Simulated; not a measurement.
# SrMnO3 (cubic perovskite) (Pm-3m): how robust is the cRPA U?

Wanted: the sensitivity and cost of U and J for SrMnO3 (cubic perovskite) (Pm-3m).

Calculated with an electronic-structure code; constrained RPA on LDA, plane waves, PAW.

**1. Starting point**

It takes space group Pm-3m (No. 221, cubic). The conventional cell has a = 3.704 Å, b = 3.704 Å, c = 3.704 Å, α = 90.00°, β = 90.00°, γ = 90.00°. Nearest to Sr lie 12 O at 2.62 Å. Nearest to Mn lie 6 O at 1.85 Å. Nearest to O lie 2 Mn at 1.85 Å and 4 Sr at 2.62 Å. Farther neighbours and most contacts between anions are not listed.

The structure was relaxed with LDA. The structure type comes from a generator and need not be one that this composition takes. The structure was generated from a model, not taken from a measurement. The runs that relaxed it are not among those shown. The program's search for lower electronic states was switched off, so nothing shows that the state found is the lowest. The default PAW set here is soft_2. Its files were made with PBE.

**2. Base: Mn d + anion p, bands v11 to c3, 4×4×4 mesh, medium accuracy**

Constrained RPA screens the interaction with every transition except those inside the target bands, which a later many-body model would treat itself.

File input.yaml:

```yaml
crystal:
  lattice:
    - [0.0, -3.70351262, 0.0]
    - [0.0, 0.0, 3.70351262]
    - [-3.70351262, 0.0, 0.0]
  atoms:
    - { symbol: Sr, position: [0.0, 0.0, 0.0] }
    - { symbol: Mn, position: [0.5, 0.5, 0.5] }
    - { symbol: O, position: [0.5, 0.5, 0.0] }
    - { symbol: O, position: [0.5, 0.0, 0.5] }
    - { symbol: O, position: [0.0, 0.5, 0.5] }
kpoints:
  mp_grid: { grid: [6, 6, 6] }
hamiltonian:
  xc: lda
scf:
  occupations: { method: gaussian, width: 0.08 }
  n_extra_bands: 19
  max_iter: 150
  lower_state_search: "off"
output:
  crpa:
    kmesh: [4, 4, 4]
    target_bands: [v11, c3]
    projections: [{ species: Mn, l: d, shell: 3 }, { species: O, l: p, shell: 2 }]
  local_orbitals:
    kmesh: [8, 8, 8]
    orbitals: [{ species: Mn, l: d, shell: 3 }, { species: O, l: p, shell: 2 }]
    window: { bands: [v11, c3] }
    seedname: lo
```

Command:

```
> dft run input.yaml --threads 4 --pin off --max-ram 9216MiB --backend cpu --events-out ev --progress --plain --runs-dir out
```

Numbers of over 12 decimals in the logs are rounded to 6 here.

What it wrote:

```text
scf.n_extra_bands = 19 over 22 filled bands (N_el = 43.0): the run solves 41 bands
Engine: dft, aarch64-unknown-linux-gnu
Pseudopotentials: kind: paw
Pseudopotential: Sr, paw, valence charge 10, recommended cutoff 420 eV (normal), Sr.paw
Pseudopotential: Mn, paw, valence charge 15, recommended cutoff 420 eV (normal), Mn.paw
Pseudopotential: O, paw, valence charge 6, recommended cutoff 420 eV (normal), O.paw
Functional definition: SPW92
  exchange = slater_x
  correlation = pw_c
Crystal: 5 atoms, lattice volume = 50.797 Å³
Basis set: ecut = 420 eV, 1021 PW (Γ)
Bands: 41, of which v1, the nominal top of the filled ones, is band 22 counted from 1 (21 counted from 0)
Symmetry: 48 space group operations
Space group: Pm-3m (ITA 221), of the structure as read, at distance tolerance 3.7e-5 Å
k-points: 20 of 216
Non-local potential: Sr, projectors of the file, l = 0: 3, l = 1: 2, l = 2: 2
Non-local potential: Mn, projectors of the file, l = 0: 3, l = 1: 2, l = 2: 3, l = 3: 1
Non-local potential: O, projectors of the file, l = 0: 2, l = 1: 2, l = 2: 1
PAW form: soft (Blöchl's): semilocal exchange-correlation on the pseudo side does not see the compensation charge
PAW frozen core: Sr, regenerated for the run's functional, and the local potential with it (the file was generated under x = pbe(κ = 0.804, μ = 0.219515), c = pbe(β = 0.066725))
PAW frozen core: Mn, regenerated for the run's functional, and the local potential with it (the file was generated under x = pbe(κ = 0.804, μ = 0.219515), c = pbe(β = 0.066725))
PAW frozen core: O, regenerated for the run's functional, and the local potential with it (the file was generated under x = pbe(κ = 0.804, μ = 0.219515), c = pbe(β = 0.066725))
PAW one-centre angular grid: Sr, 110 points (default); XC on 64 Gauss nodes
PAW one-centre angular grid: Mn, 590 points (default); XC on 64 Gauss nodes
PAW one-centre angular grid: O, 110 points (default); XC on 64 Gauss nodes
Initial density: superposition of atomic densities (neutral atoms: chi_scale 0, normalization atom), corrected by the library's trained network
Initial wavefunctions: pseudopotential atomic-orbital guess
Functional: x = slater, c = lda
SCF iter   1: F=—  HF=-8955.129927 eV  |F-HF|=—  |Δ(HF+E_count)|=         —  Δρ=2.04e-2  dr2=1.87e-1  ethr=1.77e-3  ⟨swp⟩=7.8  Hψ=4015  notcnv=0  defer=176
preconditioner: auto → Kerker (q_TF=auto, 2.654 Å⁻¹)  [metal: Δε(μ)=0.028 eV  Ē_g=20.252 eV  σ=0.080 eV  W_gap=0.19  n_scr=18 (ndim 8)  ℏωp=29.9 eV  f_vac=0.000  D(μ)=10.55/eV (n_scr^D=202)]
SCF iter   2: F=—  HF=-8955.102207 eV  |F-HF|=—  |Δ(HF+E_count)|=   2.77e-2  Δρ=1.15e-2  dr2=6.60e-2  ethr=4.36e-4  ⟨swp⟩=1.9  Hψ=1082  notcnv=0  defer=202
[...]
--- Per-component energies (eV) ---
  E_band       = -247.879983
  E_kinetic    = 1081.176993
  E_local      = -3593.341017  (includes V_loc(G=0)·N_el)
  E_nonlocal   = 594.234136
  E_hartree    = 1351.605045
  E_xc         = -506.986777
  E_vxc        = -593.346754  (∫ρ·V_xc dr)
  E_paw        = -4273.654796  (= ΣΔE_a)
  E_vpaw       = -439.822067  (= ΣTr[D̂ρ^β])
  E_aug_tail   = 0.007568  (compensation charges beyond the density's cutoff)
  E_ewald      = -3609.068122
  E_core_change = 0.968853  (= ΣΔE_core)
  E_smearing   = -0.031339  (= −TS)
  E_closure    = 0.000000  (closes the sum)
  Σ components = -8955.089457   (vs F -8955.089457, Δ=0.00e0)
--- Band table (eV; the first three rows and the last of 20) ---
  k-point 0: bands = [... 18 lower, 11.0899, 11.0899, 11.1555, 11.1555, 11.1555, 13.0039, 13.0039, 17.2459, ... 15 higher]
  k-point 1: bands = [... 18 lower, 10.8197, 10.8197, 11.1097, 12.0549, 12.0549, 13.0139, 14.0030, 17.7857, ... 15 higher]
  k-point 2: bands = [... 18 lower, 10.6208, 10.6208, 11.1499, 12.9463, 12.9463, 13.0266, 15.1575, 18.9683, ... 15 higher]
  k-point 19: bands = [... 18 lower, 11.5930, 11.5930, 13.6751, 13.6751, 13.6751, 17.6621, 17.6621, 19.3490, ... 15 higher]
--- cRPA (band scheme, projected local orbitals): target bands 12..25 (1-based), 14 Wannier function(s), 4×4×4 mesh, 50 bands' worth read of 55 solved, ecut_chi 136.0 eV, v(q+G=0) probe_charge, pair densities all_electron ---
  bands read: the sum over 50 bands ends inside a degenerate multiplet in 7 slots, whose members it reads at an even weight; the widest, k=42: bands 49 to 51 (counted from 1) at 2/3 each
  χ-basis size per q: N_G = 160..192
  window electrons = 21.0000, filled by tetrahedron_uncorrected; constrained ε̄⁻¹(q = 0, 0) head = 0.348261; min gauge Gram eig = 0.8164
  Kanamori averages over each shell's own Wannier functions (sites counted from 0, functions from 1):
  Each shell's averages of U are screened by what lies outside the whole window alone: parameters of one model of all the shells.
    Site 1, 3D, 5 of 5 d orbitals (Wannier functions 1, 2, 3, 4, 5; wannier90's mr 1, 2, 3, 4, 5):
      screened: U = 10.8881 eV, U' = 9.4996 eV, J = 0.6945 eV
      screened, to within: U = 2.1e-2 eV, U' = 2.1e-2 eV, J = 9.9e-4 eV
      bare: V = 23.4104 eV, V' = 21.7238 eV, J = 0.8281 eV
    Site 2, 2P, 3 of 3 p orbitals (Wannier functions 6, 7, 8; wannier90's mr 1, 2, 3):
      screened: U = 7.7743 eV, U' = 6.3261 eV, J = 0.7243 eV
      screened, to within: U = 9.6e-3 eV, U' = 9.6e-3 eV, J = 9.5e-4 eV
      bare: V = 19.1594 eV, V' = 17.3141 eV, J = 0.9192 eV
    Site 3, 2P, 3 of 3 p orbitals (Wannier functions 9, 10, 11; wannier90's mr 1, 2, 3):
      screened: U = 7.7743 eV, U' = 6.3261 eV, J = 0.7243 eV
      screened, to within: U = 9.6e-3 eV, U' = 9.6e-3 eV, J = 9.5e-4 eV
      bare: V = 19.1594 eV, V' = 17.3141 eV, J = 0.9192 eV
    Site 4, 2P, 3 of 3 p orbitals (Wannier functions 12, 13, 14; wannier90's mr 1, 2, 3):
      screened: U = 7.7743 eV, U' = 6.3261 eV, J = 0.7243 eV
      screened, to within: U = 9.6e-3 eV, U' = 9.6e-3 eV, J = 9.5e-4 eV
      bare: V = 19.1594 eV, V' = 17.3141 eV, J = 0.9192 eV
  Hermiticity witness max|P − P†| over intra, direct and exchange elements: 8.88e-15 eV (screened), 8.88e-16 eV (bare)
  Reality witness max|Im| over intra, direct and exchange elements: 1.10e-8 eV (screened), 2.12e-9 eV (bare)
[key lines of the parts left out:]
SCF converged after 7 iterations
Free energy (F): -8955.089457 eV
Fermi energy:    12.953076 eV
```

Run time: 2.7 min. Hardware: 4 threads of Arm Neoverse V2, shared host; peak memory 0.65 GiB.

Reading the cycles: dr2 is the Hartree energy of the density residual (eV), the measure of convergence; HF is the Harris–Foulkes estimate of the energy, which meets the free energy F at convergence.

This step gave:

```
U                                                 : 10.89 eV
U prime (inter-orbital)                           : 9.500 eV
J                                                 : 0.6945 eV
bare V                                            : 23.41 eV
bare J                                            : 0.8281 eV
stated bound on U                                 : 0.02052 eV
U over bare V                                     : 0.4651
electrons in the window                           : 21
head of the constrained inverse dielectric matrix : 0.3483
least eigenvalue of the projection's overlap      : 0.8164
target functions                                  : 14
bands in the sums                                 : 50
r.m.s. miss of the model bands                    : 1.67e-4 eV
width of the target bands                         : 12.51 eV
weight of the projected orbitals in the window    : 0.9508
```

On the Mn d shell, screening brings the on-site interaction from 23.4 eV down to U = 10.89 eV.

**3. Changed: 2×2×2 mesh**

input.yaml, the sections that differ from step 2:

```yaml
output:
  crpa:
    kmesh: [2, 2, 2]
    target_bands: [v11, c3]
    projections: [{ species: Mn, l: d, shell: 3 }, { species: O, l: p, shell: 2 }]
# crystal, kpoints, hamiltonian, scf: as in step 2
```

What it wrote:

```text
[...]
Crystal: 5 atoms, lattice volume = 50.797 Å³
Basis set: ecut = 420 eV, 1021 PW (Γ)
Bands: 41, of which v1, the nominal top of the filled ones, is band 22 counted from 1 (21 counted from 0)
Symmetry: 48 space group operations
[...]
k-points: 20 of 216
[...]
SCF iter   1: F=—  HF=-8955.129927 eV  |F-HF|=—  |Δ(HF+E_count)|=         —  Δρ=2.04e-2  dr2=1.87e-1  ethr=1.77e-3  ⟨swp⟩=7.8  Hψ=4015  notcnv=0  defer=176
[...]
SCF iter   7: F=-8955.089457 eV  HF=-8955.089457 eV  |F-HF|=1.76e-8  |Δ(HF+E_count)|=   1.37e-7  Δρ=7.70e-6  dr2=2.90e-8  ethr=2.33e-10  ⟨swp⟩=11.2  Hψ=4215  notcnv=0
SCF 1 converged in 7 iterations: F = -8955.089457 eV  dr2 = 2.90e-8
[...]
NSCF: frozen V_eff on 4 k-points
[...]
cRPA screening: q 1/8
cRPA screening: q 2/8
cRPA screening: q 5/8 (q-point 4)
cRPA screening: q 8/8
SCF converged after 7 iterations
Free energy (F): -8955.089457 eV
[...]
χ-basis size per q: N_G = 160..192
[...]
screened: U = 10.9428 eV, U' = 9.5489 eV, J = 0.6975 eV
      screened, to within: U = 1.4e-2 eV, U' = 1.4e-2 eV, J = 1.1e-3 eV
      bare: V = 23.5419 eV, V' = 21.8510 eV, J = 0.8311 eV
    Site 2, 2P, 3 of 3 p orbitals (Wannier functions 6, 7, 8; wannier90's mr 1, 2, 3):
      screened: U = 7.7831 eV, U' = 6.3252 eV, J = 0.7286 eV
      screened, to within: U = 9.0e-3 eV, U' = 9.0e-3 eV, J = 1.1e-3 eV
      bare: V = 19.3743 eV, V' = 17.5174 eV, J = 0.9239 eV
    Site 3, 2P, 3 of 3 p orbitals (Wannier functions 9, 10, 11; wannier90's mr 1, 2, 3):
      screened: U = 7.7831 eV, U' = 6.3252 eV, J = 0.7286 eV
      screened, to within: U = 9.0e-3 eV, U' = 9.0e-3 eV, J = 1.1e-3 eV
      bare: V = 19.3743 eV, V' = 17.5174 eV, J = 0.9239 eV
    Site 4, 2P, 3 of 3 p orbitals (Wannier functions 12, 13, 14; wannier90's mr 1, 2, 3):
      screened: U = 7.7831 eV, U' = 6.3252 eV, J = 0.7286 eV
      screened, to within: U = 9.0e-3 eV, U' = 9.0e-3 eV, J = 1.1e-3 eV
      bare: V = 19.3743 eV, V' = 17.5174 eV, J = 0.9239 eV
[...]
[key lines of the parts left out:]
Fermi energy:    12.953076 eV
```

Elapsed: 14 s, on 4 threads; peak memory 0.55 GiB.

Numbers from this step:

| Item | Value |
| --- | --- |
| U | 10.94 eV |
| U prime (inter-orbital) | 9.549 eV |
| J | 0.6975 eV |
| bare V | 23.54 eV |
| bare J | 0.8311 eV |
| stated bound on U | 0.01388 eV |
| U over bare V | 0.4648 |
| electrons in the window | 21.00 |
| head of the constrained inverse dielectric matrix | 0.3339 |
| least eigenvalue of the projection's overlap | 0.8164 |
| target functions | 14 |
| bands in the sums | 50 |
| width of the target bands | 12.51 eV |
| weight of the projected orbitals in the window | 0.9508 |

On the Mn d shell, screening brings the on-site interaction from 23.5 eV down to U = 10.94 eV.

**4. Changed: smooth pair densities**

input.yaml, as its differences from that of step 3:

```diff
@@ -22,4 +22,5 @@
   crpa:
-    kmesh: [2, 2, 2]
+    kmesh: [4, 4, 4]
     target_bands: [v11, c3]
     projections: [{ species: Mn, l: d, shell: 3 }, { species: O, l: p, shell: 2 }]
+    pair_densities: pseudo
```

What it wrote:

```text
[...]
Crystal: 5 atoms, lattice volume = 50.797 Å³
Basis set: ecut = 420 eV, 1021 PW (Γ)
Bands: 41, of which v1, the nominal top of the filled ones, is band 22 counted from 1 (21 counted from 0)
Symmetry: 48 space group operations
[...]
k-points: 20 of 216
[...]
screened, sum over states alone: U = 8.2364 eV, U' = 6.4928 eV, J = 0.8699 eV
      bare: V = 19.1594 eV, V' = 17.3141 eV, J = 0.9192 eV
    Site 4, 2P, 3 of 3 p orbitals (Wannier functions 12, 13, 14; wannier90's mr 1, 2, 3):
      screened: U = 7.7893 eV, U' = 6.3247 eV, J = 0.7325 eV
      screened, to within: U = 3.0e-3 eV, U' = 3.0e-3 eV, J = 1.9e-4 eV
      screened, sum over states alone: U = 8.2364 eV, U' = 6.4928 eV, J = 0.8699 eV
      bare: V = 19.1594 eV, V' = 17.3141 eV, J = 0.9192 eV
[...]
[key lines of the parts left out:]
SCF converged after 7 iterations
Free energy (F): -8955.089457 eV
Fermi energy:    12.953076 eV
```

Elapsed: 3.9 min, on 4 threads; peak memory 0.56 GiB; 15 min of CPU time.

This step gave:

| Item | Value |
| --- | --- |
| U | 10.95 eV |
| U prime (inter-orbital) | 9.497 eV |
| J | 0.7272 eV |
| bare V | 23.41 eV |
| bare J | 0.8281 eV |
| stated bound on U | 0.009754 eV |
| U over bare V | 0.4677 |
| electrons in the window | 21 |
| head of the constrained inverse dielectric matrix | 0.3485 |
| least eigenvalue of the projection's overlap | 0.8164 |
| target functions | 14 |
| bands in the sums | 50 |
| width of the target bands | 12.51 eV |
| weight of the projected orbitals in the window | 0.9508 |

On the Mn d shell, screening brings the on-site interaction from 23.4 eV down to U = 10.95 eV.

**5. Changed: sums over states**

input.yaml, as its differences from that of step 4:

```diff
@@ -25,2 +25,4 @@
     projections: [{ species: Mn, l: d, shell: 3 }, { species: O, l: p, shell: 2 }]
-    pair_densities: pseudo
+    accuracy: sum_over_states
+    n_empty_bands: 22
+    ecut_chi: 136
```

What it wrote:

```text
[...]
Crystal: 5 atoms, lattice volume = 50.797 Å³
Basis set: ecut = 420 eV, 1021 PW (Γ)
Bands: 41, of which v1, the nominal top of the filled ones, is band 22 counted from 1 (21 counted from 0)
Symmetry: 48 space group operations
[...]
k-points: 20 of 216
[...]
screened: U = 8.2557 eV, U' = 6.6033 eV, J = 0.8241 eV
      bare: V = 19.1594 eV, V' = 17.3141 eV, J = 0.9192 eV
    Site 3, 2P, 3 of 3 p orbitals (Wannier functions 9, 10, 11; wannier90's mr 1, 2, 3):
      screened: U = 8.2557 eV, U' = 6.6033 eV, J = 0.8241 eV
      bare: V = 19.1594 eV, V' = 17.3141 eV, J = 0.9192 eV
    Site 4, 2P, 3 of 3 p orbitals (Wannier functions 12, 13, 14; wannier90's mr 1, 2, 3):
      screened: U = 8.2557 eV, U' = 6.6033 eV, J = 0.8241 eV
      bare: V = 19.1594 eV, V' = 17.3141 eV, J = 0.9192 eV
[...]
[key lines of the parts left out:]
SCF converged after 7 iterations
Free energy (F): -8955.089457 eV
Fermi energy:    12.953076 eV
```

Run time: 15 s. Hardware: 4 threads; peak memory 0.56 GiB; 57 s of CPU time.

This variant gives U = 12.48 eV against 10.89 eV. It is a finite sum over empty states with no bound on its error and stays out of the table below.

[end of part 1 of 2]

[Paths, hosts, dates, memory and timing lines, banners, echoed tables and standing remarks are left out of the program output.]

[Logs are printed without paths, hosts, clocks, repeated set-up lines and the standing remarks that a program may print on its own settings, such as how far it seeks lower states.]

[Runs of the session that timed out or met a known fault of the program may be left out.]

[Hosts, paths, dates, database ids (printed as entryN), source tags and the programs' standing remarks are cut or masked in the printed files.]
